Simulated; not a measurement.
Entries from a set of simulations; values are calculated unless marked as measured.

**Pt wire along [100], 12 atoms a period: bands along the axis**

The cell holds 12 atoms: 12 Pt. Its edges and angles: a = 12.755 Å, b = 12.755 Å, c = 4.082 Å, α = 90.0°, β = 90.0°, γ = 90.0°. Vacuum lies along a and b. The structure's axis is c.

```yaml
method: DFT PBE, plane waves, PAW; relaxation of a wire's period; PAW set soft_1 (and 1 further level or step)
program: unnamed code
settings_of_one_run: cutoff 420 eV, 1×1×21 k-mesh, Fermi-Dirac occupations, smearing width 0.05 eV, PAW set soft 1
cost: 2 runs, 1.8 min in all on 4 threads of AMD EPYC 9R14 (Zen 4), shared host (the runs of this entry)
notes: Values taken over the cell’s volume include its vacuum. Spin-orbit coupling is left out. Spin-orbit coupling is left out, which matters for the bands of heavy atoms.
cell_length_pbe: 4.082 Å
ballistic_conductance_by_band_crossings_a_lower_bound_pbe: 10 G₀
```

Under PBE the cell's length is 4.08 Å, and the bands cross the Fermi level 10 times between Γ and Z, which gives a perfect wire at least 10 G₀ (opposite crossings within one step of the path cancel in such a count). No spin was allowed, though thin wires with open d shells can turn magnetic.

[Logs are printed without paths, hosts, clocks, repeated set-up lines and the standing remarks that a program may print on its own settings, such as how far it seeks lower states.]

[Hosts, paths, dates, database ids (printed as entryN), source tags and the programs' standing remarks are cut or masked in the printed files.]
